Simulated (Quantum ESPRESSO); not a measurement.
# YBRh3 (Pm-3m): the B K absorption edge, part 2 of 3

What does one-electron theory with a core hole give for the B K edge of YBRh3 (Pm-3m)?

Quantum ESPRESSO 7.5; X-ray absorption near-edge structure, plane-wave PAW LDA, one-electron final states by a Lanczos continued fraction.

So far. Step 2 (Ground state of the crystal): The mesh shows no gap, so the system is treated as a metal and the core electron is put at the Fermi level (neutral cell). Step 3 (Spectrum without a core hole, B atom 5): Main maxima below 24 eV (height): 1.7 eV (1.03), 4.0 eV (1.47), 5.2 eV (1.12), 8.3 eV (2.13), 14.7 eV (1.30), 17.0 eV (1.25) and 19.8 eV (1.32). A K edge sees empty p states on the absorber.

## (6) The atom with a core hole

Level of this step: all-electron atom with a core hole and its PAW potential, LDA, scalar-relativistic (Quantum ESPRESSO).

The final state has one core electron fewer, so a PAW data set is made for an atom with that hole.

B.lda-n-kjpaw-1sch.ld1.in reads:

```
&input
   title='B', zed=5., rel=1, iswitch=3, dft='PZ',
   config='1s1 2s2 2p1'
/
&inputp
   file_pseudopw='B.lda-n-kjpaw-1sch.UPF', author='',
   lpaw=.true.,
   pseudotype=3,
   lloc=-1,
   rcloc=1.2,
   which_augfun='PSQ',
   rmatch_augfun_nc=.true.,
   nlcc=.true.,
   new_core_ps=.true.,
   rcore=0.9,
   tm=.true.,
   zval=4,
   lgipaw_reconstruction=.true., use_paw_as_gipaw=.true.
/
4
2S  1  0  2.00  0.00  1.00  1.20  0.0
2S  1  0  0.00  3.00  1.00  1.20  0.0
2P  2  1  1.00  0.00  1.00  1.40  0.0
2P  2  1  0.00  1.50  1.00  1.40  0.0
```

Command:

```bash
$ ld1.x < B.lda-n-kjpaw-1sch.ld1.in > B.lda-n-kjpaw-1sch.ld1.out
```

The program printed:

```text
     [... banner and references ...]
PAW data will be used for GIPAW calculation
     --------------------------- All-electron run ----------------------------

     B
     scalar relativistic calculation

     atomic number is  5.00
     dft =PZ   lsd =0 sic =0 latt =0  beta=0.20 tr2=1.0E-14
     Exchange-correlation= PZ
                           (   1   1   0   0   0   0   0)
     mesh =1059 r(mesh) = 101.04461 a.u. xmin = -7.00 dx = 0.01250
     1 Ry =  13.60569312 eV, c = 137.03599908

     n l     nl                  e(Ry)          e(Ha)          e(eV)
     1 0     1S 1( 1.00)       -17.0535        -8.5268      -232.0250
     2 0     2S 1( 2.00)        -1.7293        -0.8647       -23.5289
     2 1     2P 1( 1.00)        -1.3076        -0.6538       -17.7905

     final scf error:  4.4E-15 reached in  26 iterations

     Etot =     -33.644647 Ry,     -16.822323 Ha,    -457.758739 eV

     Ekin =      33.384661 Ry,      16.692330 Ha,     454.221450 eV
     Encl =     -75.747312 Ry,     -37.873656 Ha,   -1030.594678 eV
     Eh   =      13.238966 Ry,       6.619483 Ha,     180.125302 eV
     Exc  =      -4.520961 Ry,      -2.260481 Ha,     -61.510813 eV

     normalization and overlap integrals

     s(1S/1S) =  1.000000  <r> =   0.3121  <r2> =    0.1312  r(max) =   0.2051
     s(1S/2S) = -0.000100
     s(2S/2S) =  1.000000  <r> =   1.5801  <r2> =    2.9664  r(max) =   1.2720
     s(2P/2P) =  1.000000  <r> =   1.4946  <r2> =    2.7870  r(max) =   1.1086

     ------------------------ End of All-electron run ------------------------

     --------------------- Generating PAW atomic setup --------------------

      Generating local potential from pseudized AE potential:
      Matching radius rcloc =   1.2000

[...]
(   1   1   0   0   0   0   0)
     mesh =1059 r(mesh) = 101.04461 a.u. xmin = -7.00 dx = 0.01250
     1 Ry =  13.60569312 eV, c = 137.03599908

     n l     nl                  e(Ry)          e(Ha)          e(eV)
[...]
final scf error:  4.4E-15 reached in  26 iterations

     Etot =     -33.644647 Ry,     -16.822323 Ha,    -457.758739 eV

     Ekin =      33.384661 Ry,      16.692330 Ha,     454.221450 eV
     Encl =     -75.747312 Ry,     -37.873656 Ha,   -1030.594678 eV
     Eh   =      13.238966 Ry,       6.619483 Ha,     180.125302 eV
     Exc  =      -4.520961 Ry,      -2.260481 Ha,     -61.510813 eV

     normalization and overlap integrals

     s(1S/1S) =  1.000000  <r> =   0.3121  <r2> =    0.1312  r(max) =   0.2051
     s(1S/2S) = -0.000100
     s(2S/2S) =  1.000000  <r> =   1.5801  <r2> =    2.9664  r(max) =   1.2720
     s(2P/2P) =  1.000000  <r> =   1.4946  <r2> =    2.7870  r(max) =   1.1086

     ------------------------ End of All-electron run ------------------------

     ---------------------- Testing the pseudopotential ----------------------

     B
     scalar relativistic calculation

     atomic number is  5.00   valence charge is  4.00
     dft = SLA  PZ   NOGX NOGC   lsd =0 sic =0 latt =0  beta=0.20 tr2=1.0E-14
     mesh =1059 r(mesh) = 101.04461 xmin = -7.00 dx = 0.01250

     n l     nl             e AE (Ry)        e PS (Ry)    De AE-PS (Ry)
     1 0     2S   1( 2.00)       -1.72934       -1.72935        0.00001
     2 1     2P   1( 1.00)       -1.30758       -1.30759        0.00001

     eps = 4.6E-15  iter =  3

     Etot =     -33.644647 Ry,     -16.822323 Ha,    -457.758739 eV
     Etotps =   -11.680804 Ry,      -5.840402 Ha,    -158.925428 eV

     Ekin =       9.799723 Ry,       4.899861 Ha,     133.332021 eV
     Encl =     -22.224941 Ry,     -11.112471 Ha,    -302.385734 eV
     Ehrt =       5.265375 Ry,       2.632687 Ha,      71.639073 eV
     Ecxc =      -4.520960 Ry,      -2.260480 Ha,     -61.510788 eV
     (Ecc =      -0.176193 Ry,      -0.088096 Ha,      -2.397224 eV)

     ---------------------- End of pseudopotential test ----------------------
```

It took 0.75 s on 1 MPI rank of Intel Xeon Platinum 8375C at 2.90GHz (Ice Lake), shared host; peak memory 0.12 GiB.

## (7) Supercell with XCH, B atom 5

The holes are 5.9 Å apart. The excited electron is kept in the cell, where it fills the lowest empty states and screens the hole.

scf.in reads:

```
&control
   calculation='scf', prefix='x', pseudo_dir='../pp', outdir='tmp', tprnfor=.true.
/
&system
   ibrav=0, nat=10, ntyp=4, nbnd=81
   ecutwfc=57, ecutrho=400
   occupations='smearing', smearing='mv', degauss=0.015
/
&electrons
   conv_thr=1.0e-07, electron_maxstep=120
   mixing_beta=0.5
/
ATOMIC_SPECIES
Rh 1.0 Rh.lda-spn-kjpaw.UPF
Y 1.0 Y.lda-spn-kjpaw.UPF
B0 1.0 B.lda-n-kjpaw-1sch.UPF
B 1.0 B.lda-n-kjpaw.UPF
CELL_PARAMETERS angstrom
  4.16410000 0.00000000 4.16410000
  0.00000000 4.16410000 4.16410000
  -4.16410000 0.00000000 4.16410000
ATOMIC_POSITIONS crystal
Rh   0.00000000 0.50000000 0.50000000
Rh   0.50000000 0.50000000 0.00000000
Rh   0.50000000 0.00000000 0.00000000
Rh   0.00000000 0.00000000 0.50000000
Rh   0.00000000 0.50000000 0.00000000
Rh   0.50000000 0.50000000 0.50000000
Y    0.00000000 0.00000000 0.00000000
Y    0.50000000 0.00000000 0.50000000
B0   0.25000000 0.50000000 0.75000000
B    0.75000000 0.50000000 0.25000000
K_POINTS automatic
6 6 6 0 0 0
```

Command:

```bash
$ OMP_NUM_THREADS=1 mpirun --oversubscribe --bind-to none -np 4 pw.x -nk 4 -in scf.in > scf.out
```

The program printed:

```text
     [... banner and references ...]
[banner, memory and clock lines left out]
using ibrav=0 with symmetry is DISCOURAGED, use correct ibrav instead

     G-vector sticks info

     bravais-lattice index     =            0
     lattice parameter (alat)  =      11.1285  a.u.
     unit-cell volume          =     974.5184 (a.u.)^3
     number of atoms/cell      =           10
     number of atomic types    =            4
     number of electrons       =       131.00
     number of Kohn-Sham states=           81
     kinetic-energy cutoff     =      57.0000  Ry
     charge density cutoff     =     400.0000  Ry
     scf convergence threshold =      1.0E-07
     mixing beta               =       0.5000
     number of iterations used =            8  plain     mixing
     Exchange-correlation= SLA  PZ   NOGX NOGC
                           (   1   1   0   0   0   0   0)

     celldm(1)=  11.128459  celldm(2)=   0.000000  celldm(3)=   0.000000
     celldm(4)=   0.000000  celldm(5)=   0.000000  celldm(6)=   0.000000

     crystal axes: (cart. coord. in units of alat)
               a(1) = (   0.707107   0.000000   0.707107 )
               a(2) = (   0.000000   0.707107   0.707107 )
               a(3) = (  -0.707107   0.000000   0.707107 )

     reciprocal axes: (cart. coord. in units 2 pi/alat)
               b(1) = (  0.707107 -0.707107  0.707107 )
               b(2) = (  0.000000  1.414214 -0.000000 )
               b(3) = ( -0.707107 -0.707107  0.707107 )

     PseudoPot. #1 for Rh:     Pseudo is Projector augmented-wave + core cor, Zval = 17.0

     ../pp/Y.lda-spn-kjpaw.UPF
     Pseudo is Projector augmented-wave + core cor, Zval = 11.0
[...]
iteration # 10     ecut=    57.00 Ry     beta= 0.50
     Davidson diagonalization with overlap
     ethr =  3.05E-10,  avg # of iterations =  2.2

     End of self-consistent calculation

          k = 0.0000 0.0000 0.0000 (  7119 PWs)   bands (ev):

   -60.2749 -60.2503 -60.2503 -60.2503 -60.2381 -60.2381 -28.7662 -28.5941
   -28.5941 -28.5941 -28.4733 -28.4733 -28.1482 -28.1482 -28.1482 -28.0536
   -28.0536 -28.0536 -28.0432 -28.0432 -28.0432 -27.9736 -27.9736 -27.9736
[...]
18.0285  18.0285  18.0537  19.2824  19.2824  19.2824  19.8512  19.8512
    19.8512  21.5131  21.5131  23.3846  23.3846  23.8009  23.8009  23.8009
    24.2365

     [... bands of 15 further k-points ...]

     the Fermi energy is    17.8631 ev

!    total energy              =   -3340.24907688 Ry
     total all-electron energy =    -70969.159891 Ry
     estimated scf accuracy    <       0.00000004 Ry
     smearing contrib. (-TS)   =       0.00107438 Ry
     internal energy E=F+TS    =   -3340.25015126 Ry

     The total energy is F=E-TS. E is the sum of the following terms:
     one-electron contribution =    -445.83296122 Ry
     hartree contribution      =     311.26327705 Ry
     xc contribution           =    -219.44850945 Ry
     ewald contribution        =   -1168.66618182 Ry
     one-center paw contrib.   =   -1817.56577583 Ry

     convergence has been achieved in  10 iterations

     Forces acting on atoms (cartesian axes, Ry/au):

     atom    1 type  1   force =     0.00000000    0.00000000    0.02402077
     atom    2 type  1   force =    -0.00000000   -0.00000000   -0.02402077
     atom    3 type  1   force =     0.00000000    0.02402077    0.00000000
[...]
atom    9 type  3   force =     0.00000000    0.00000000    0.00000000
     atom   10 type  4   force =     0.00000000    0.00000000   -0.00000000

     Total force =     0.058839     Total SCF correction =     0.002372

     XML data file, charge density, pseudopotentials, collected wavefunctions
```

Wall time 46 s (4 MPI ranks); peak memory 0.3 GiB.

Energy with the hole: -965584.611 eV, cores included.

## (8) Spectrum with XCH, B atom 5

The Lanczos recursion gives the spectrum without computing empty bands; each polarisation needs a run of its own on the full k mesh. xe0 is set between filled and empty states, and states below it are cut, here at the Fermi level, which holds the excited electron. The file of filecore holds the core orbital, taken from the hole-free data set.

xspectra.in reads:

```
&input_xspectra
   calculation='xanes_dipole', edge='K'
   prefix='x', outdir='tmp', xiabs=3, xe0=17.8631
   xonly_plot=.false., x_save_file='xanes.sav'
   xniter=3000, xcheck_conv=20, xerror=0.005
   xcoordcrys=.false., xepsilon(1)=1, xepsilon(2)=0, xepsilon(3)=0
/
&plot
   xnepoint=413, xemin=-10, xemax=45, terminator=.true., cut_occ_states=.true.
   xgamma=0.4
/
&pseudos
   filecore='../B.wfc'
/
&cut_occ
   cut_desmooth=0.1, cut_stepl=0.05, cut_stepu=0.05, cut_ierror=1e-5
/
7 7 7 0 0 0
```

Command:

```bash
$ OMP_NUM_THREADS=1 mpirun --oversubscribe --bind-to none -np 4 xspectra.x -nk 4 -in xspectra.in > xspectra.out
```

The program printed:

```text
     [... banner and references ...]
Reading input_file

     calculation: xanes_dipole

     xepsilon  [cartesian coordinates]:   1.000000   0.000000   0.000000

     xonly_plot: FALSE
        => complete calculation: Lanczos + spectrum plot

     filecore (core-wavefunction file): ../B.wfc

     main plot parameters:
        cut_occ_states: TRUE
        gamma_mode:  constant
        -> using xgamma [eV]:  0.40
        xemin [eV]: -10.00
        xemax [eV]:  45.00
        xnepoint:  413
        xe0 [eV]:  17.863100 (energy zero read in input file)

     WARNING: variable ef_r is obsolete

                      Reading SCF save directory: x.save

     tmp/x.save/

     Exchange-correlation= PZ
                           (   1   1   0   0   0   0   0)

     G-vector sticks info

                           Getting the Fermi energy

     From SCF save directory:
        ehomo [eV]:   18.0537 (highest occupied level)
        elumo [eV]:   18.3433 (lowest occupied level)
        ef    [eV]:   18.0537

     -> ef (in eV) will be written in x_save_file

                           Energy zero of the spectrum

     -> ef will NOT be used as energy zero of the spectrum
       (because xe0 read in input file)

     G-vector sticks info

     bravais-lattice index     =            0
     lattice parameter (alat)  =      11.1285  a.u.
     unit-cell volume          =     974.5184 (a.u.)^3
     number of atoms/cell      =           10
     number of atomic types    =            4
     number of electrons       =       131.00
     number of Kohn-Sham states=           81
     kinetic-energy cutoff     =      57.0000  Ry
     charge density cutoff     =     400.0000  Ry
     Exchange-correlation= PZ
                           (   1   1   0   0   0   0   0)

     celldm(1)=  11.128459  celldm(2)=   0.000000  celldm(3)=   0.000000
     celldm(4)=   0.000000  celldm(5)=   0.000000  celldm(6)=   0.000000

     crystal axes: (cart. coord. in units of alat)
               a(1) = (   0.707107   0.000000   0.707107 )
               a(2) = (   0.000000   0.707107   0.707107 )
               a(3) = (  -0.707107   0.000000   0.707107 )

     reciprocal axes: (cart. coord. in units 2 pi/alat)
               b(1) = (  0.707107 -0.707107  0.707107 )
               b(2) = (  0.000000  1.414214 -0.000000 )
               b(3) = ( -0.707107 -0.707107  0.707107 )

     PseudoPot. #1 for Rh:     Pseudo is Projector augmented-wave + core cor, Zval = 17.0

     ../pp/Y.lda-spn-kjpaw.UPF
     Pseudo is Projector augmented-wave + core cor, Zval = 11.0
     Shape of augmentation charge: PSQ
     Using radial grid of 1223 points,  6 beta functions with:
                l(1) =   0
                l(2) =   0
                l(3) =   1
                l(4) =   1
                l(5) =   2
[...]
Q(r) pseudized with 0 coefficients

     ../pp/B.lda-n-kjpaw-1sch.UPF
     Pseudo is Projector augmented-wave + core cor, Zval =  4.0
     Shape of augmentation charge: PSQ
     Using radial grid of 1059 points,  4 beta functions with:
[...]
Q(r) pseudized with 0 coefficients

     ../pp/B.lda-n-kjpaw.UPF
     Pseudo is Projector augmented-wave + core cor, Zval =  3.0
     Shape of augmentation charge: PSQ
     Using radial grid of 1059 points,  4 beta functions with:
[...]
l(2) =   0
                l(3) =   1
                l(4) =   1
     Q(r) pseudized with 0 coefficients

     atomic species   valence    mass     pseudopotential
     Rh               17.00     1.00000     Rh( 1.00)
     Y                11.00     1.00000     Y ( 1.00)
     B0                4.00     1.00000     B ( 1.00)
     B                 3.00     1.00000     B ( 1.00)

     48 Sym. Ops., with inversion, found

   Cartesian axes

     site n.     atom                  positions (alat units)
         1        Rh     tau(   1) = (  -0.3535534   0.3535534   0.7071068  )
         2        Rh     tau(   2) = (   0.3535534   0.3535534   0.7071068  )
[...]
6        Rh     tau(   6) = (   0.0000000   0.3535534   1.0606602  )
         7        Y      tau(   7) = (   0.0000000   0.0000000   0.0000000  )
         8        Y      tau(   8) = (   0.0000000   0.0000000   0.7071068  )
         9        B0     tau(   9) = (  -0.3535534   0.3535534   1.0606602  )
        10        B      tau(  10) = (   0.3535534   0.3535534   1.0606602  )

     number of k points=   343  Marzari-Vanderbilt smearing, width (Ry)=  0.0150

     Number of k-points >= 100: set verbosity='high' to print them.

     Dense  grid:   131883 G-vectors     FFT dimensions: (  72,  72,  72)

     Smooth grid:    56833 G-vectors     FFT dimensions: (  54,  54,  54)

     The potential is recalculated from file :
     tmp/x.save/charge-density

     Starting wfcs are   94 atomic wfcs
     Checking if some PAW data can be deallocated...

               Reading core wavefunction file for the absorbing atom

     ../B.wfc successfully read

                              Attributing the PAW radii
                     for the absorbing atom [units: Bohr radius]

        PAW proj 1: r_paw(l= 0)= 1.80  (1.5*r_cut)
        PAW proj 2: r_paw(l= 0)= 1.80  (1.5*r_cut)
        PAW proj 3: r_paw(l= 1)= 2.10  (1.5*r_cut)
        PAW proj 4: r_paw(l= 1)= 2.10  (1.5*r_cut)

        NB: The calculation will not necessary use all these r_paw values.
            - For a edge in the electric-dipole approximation,
              only the r_paw(l=1) values are used.
            - For a K edge in the electric-quadrupole approximation,
              only the r_paw(l=2) values are used.

            - For a L2 or L3 edge in the electric-quadrupole approximation,

              all projectors (s, p and d) are used.

                          Starting XANES calculation
                     in the electric dipole approximation

     Method of calculation based on the Lanczos recursion algorithm
        - STEP 1: Construction of a kpoint-dependent Lanczos basis,
          in which the Hamiltonian is tridiagonal (each 'iter'
          corresponds to the calculation of one more Lanczos vector)
        - STEP 2: Calculation of the cross-section as a continued fraction
          averaged over the k-points.

     ... Begin STEP 1 ...

        Radial transition matrix element(s) used in the calculation of the
        initial vector of the Lanczos basis (|tilde{phi}_abs> normalized)
        | For PAW proj. (l=1) #1: radial matrix element =   0.300745362
        | For PAW proj. (l=1) #2: radial matrix element =   0.371558985

NB: the    86 k-point are not all listed below because npool=  4
        |-------------------------------------------------------------
        ! k-point #     1:  ( 0.0000,  0.0000,  0.0000),  0.0058,   1
        |-------------------------------------------------------------
 okvan= T
        |   Norm of the initial Lanczos vector: 0.20578227E+00
        |   Estimated error at iter     20:   1.00554773
        |   Estimated error at iter     40:   0.63511444
        |   Estimated error at iter     60:   0.86123846
        |   Estimated error at iter     80:   0.18197874
        |   Estimated error at iter    100:   0.00828975
        !   => CONVERGED at iter    120 with error=  0.00089319
        |-------------------------------------------------------------
        ! k-point #     2:  (-0.1010, -0.1010,  0.1010),  0.0058,   1
        |-------------------------------------------------------------
 okvan= T
        |   Norm of the initial Lanczos vector: 0.20578189E+00
[...]
!   => CONVERGED at iter    400 with error=  0.00421829
        |-------------------------------------------------------------
     [... 83 further k-points ...]
        ! k-point #    86:  ( 0.0000,  0.8081,  0.2020),  0.0058,   1
        |-------------------------------------------------------------
 okvan= T
        |   Norm of the initial Lanczos vector: 0.20578199E+00
[...]
|   Estimated error at iter    320:   0.02101570
        |   Estimated error at iter    340:   0.00860485
        |   Estimated error at iter    360:   0.01007596
        !   => CONVERGED at iter    380 with error=  0.00220744

     Results of STEP 1 successfully written in x_save_file
     x_save_file name:
     ->  xanes.sav
     x_save_file version:  2

     ... End STEP 1 ...

     ... Begin STEP 2 ...

     The spectrum is calculated using the following parameters:
        xe0 [eV]:   17.8631
        the occupied states are elimintate from the spectrum
        xemin [eV]: -10.00
        xemax [eV]:  45.00
        xnepoint:  413
        constant broadening parameter [eV]:    0.400
        Core level energy [eV]:  -188.0
         (from electron binding energy of neutral atoms in X-ray data booklet)

     Cross-section successfully written in xanes.dat

     ... End STEP 2 ...

                                END JOB XSpectra
```

Run time: 6 min. Hardware: 4 MPI ranks; peak memory 0.2 GiB.

The B K spectrum, B atom 5, excited-electron core hole (neutral cell) (energy from the energy zero of the input (xe0, at the border of filled and empty states); intensity scaled to a mean of 1 over the first 20 eV; the points at xe0, where the cut of filled states can leave a spike, are interpolated):

```tsv
E (eV)	intensity
-2.00	0.07
-1.25	0.11
-0.50	0.19
0.25	0.51
1.00	1.76
1.75	1.80
2.50	1.29
3.25	1.33
4.00	1.57
4.75	1.28
5.50	0.90
6.25	1.06
7.00	1.50
7.75	1.47
8.50	0.86
9.25	0.53
10.00	0.50
10.75	0.52
11.50	0.63
12.25	0.77
13.00	0.98
13.75	0.97
14.50	1.05
15.25	0.87
16.00	0.80
16.75	0.84
17.50	0.71
18.25	0.85
19.00	0.86
19.75	0.58
20.50	0.42
21.25	0.33
22.00	0.32
22.75	0.42
23.50	0.51
24.25	0.56
25.00	0.60
25.75	0.60
26.50	0.63
27.25	0.60
28.00	0.52
28.75	0.55
29.50	0.51
30.25	0.42
31.00	0.46
31.75	0.50
```

Main maxima below 24 eV (height): 1.2 eV (1.99), 4.2 eV (1.58), 7.5 eV (1.71), 14.3 eV (1.07), 16.4 eV (0.94) and 18.8 eV (0.88). 

The total-energy difference is 190.67 eV. One term is added: -5.56 eV, since the hole is spin-paired here and a spin-polarised one costs that much less in the free atom (computed apart). The photon energy is then 185.11 eV. The functional leaves an error in such absolute values: in the free atom LDA prices this hole 2.2 eV below PBE (computed apart), and PBE is itself good to a few eV.

[end of part 2 of 3]

[Banner, clock and machine lines of the logs are left out without a mark of their own.]

[Logs are printed without paths, hosts, clocks, repeated set-up lines and the standing remarks that a program may print on its own settings, such as how far it seeks lower states.]

[Hosts, paths, dates, database ids (printed as entryN), source tags and the programs' standing remarks are cut or masked in the printed files.]

[Lists of maxima count a maximum above −3 eV only where it reaches 4 % of the highest in the window and stands out from its surroundings by 2 % of it (1.5 % where it reaches 55 %); shoulders and weaker maxima are passed over, and of the rest the first, up to two pre-edge ones and the few strongest are named.]
